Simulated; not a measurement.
## Simulated STM of Nb(100)-(2x1)-Mn, top site

The cell holds 11 atoms: 10 Nb and 1 Mn. Cell: a = 6.600 Å, b = 3.300 Å, c = 26.690 Å, α = 90.0°, β = 90.0°, γ = 90.0°. Vacuum lies along c.

```yaml
method: plane-wave DFT, PBE, built-in PAW; Tersoff-Hamann images (and 1 further level or step)
program: unnamed code
settings_of_one_run: cutoff 420 eV, 10×18×1 k-mesh, Fermi-Dirac occupations, smearing width 0.05 eV, collinear spin, surface Nb(100)-(2x1)-Mn, top site, biases (-0.05, -0.4, -1.2, 0.05, 0.4, 1.2) V, heights (3, 5) Å, starting moments 0 0 0 0 0 0 0 0 0 0 3.5 μB
cost: 4 runs, 17 min in all on 4 threads of Arm Neoverse V2, shared host (the runs of this entry)
notes: The run is spin-polarised, with a total moment of 3.74 μB a cell (absolute 5.54). The program’s warnings: stability check not made and xc potential rough in thin density. Windows of 0.1 eV or less hold few states of the mesh, so their images are sensitive to sampling. The in-plane cell was held at the value typed in, not relaxed. Spin-orbit coupling is left out.
work_function: 3.44 eV
filled_states_sample_bias_minus_0p05_v_setpoint_the_mean_density_at_3_a: corrugation 1.8 Å, highest 1.6 Å off the nearest upper atom (Mn)
filled_states_sample_bias_minus_0p05_v_setpoint_the_mean_density_at_5_a: corrugation 0.79 Å, highest 1.6 Å off the nearest upper atom (Mn)
filled_states_sample_bias_minus_0p4_v_setpoint_the_mean_density_at_3_a: corrugation 1.7 Å, highest over Mn
filled_states_sample_bias_minus_0p4_v_setpoint_the_mean_density_at_5_a: corrugation 0.77 Å, highest over Mn
filled_states_sample_bias_minus_1p2_v_setpoint_the_mean_density_at_3_a: corrugation 1.5 Å, highest over Mn
filled_states_sample_bias_minus_1p2_v_setpoint_the_mean_density_at_5_a: corrugation 0.76 Å, highest over Mn
empty_states_sample_bias_plus_0p05_v_setpoint_the_mean_density_at_3_a: corrugation 1.8 Å, highest over Mn
empty_states_sample_bias_plus_0p05_v_setpoint_the_mean_density_at_5_a: corrugation 0.68 Å, highest over Mn
empty_states_sample_bias_plus_0p4_v_setpoint_the_mean_density_at_3_a: corrugation 1.4 Å, highest over Mn
empty_states_sample_bias_plus_0p4_v_setpoint_the_mean_density_at_5_a: corrugation 0.58 Å, highest over Mn
empty_states_sample_bias_plus_1p2_v_setpoint_the_mean_density_at_3_a: corrugation 1.4 Å, highest over Mn
empty_states_sample_bias_plus_1p2_v_setpoint_the_mean_density_at_5_a: corrugation 0.62 Å, highest over Mn
```

The bright spots lie over a site between the upper atoms or, by bias and height, over Mn in the filled states and over Mn in the empty states, with corrugations from 0.58 to 1.8 Å. Between 3 and 5 Å the density falls as exp(−2κz) with κ from 0.85 to 1.07 Å⁻¹, so the current drops by a factor of 5.5 to 8.4 per ångström.

[Logs are printed without paths, hosts, clocks, repeated set-up lines and the standing remarks that a program may print on its own settings, such as how far it seeks lower states.]

[Hosts, paths, dates, database ids (printed as entryN), source tags and the programs' standing remarks are cut or masked in the printed files.]
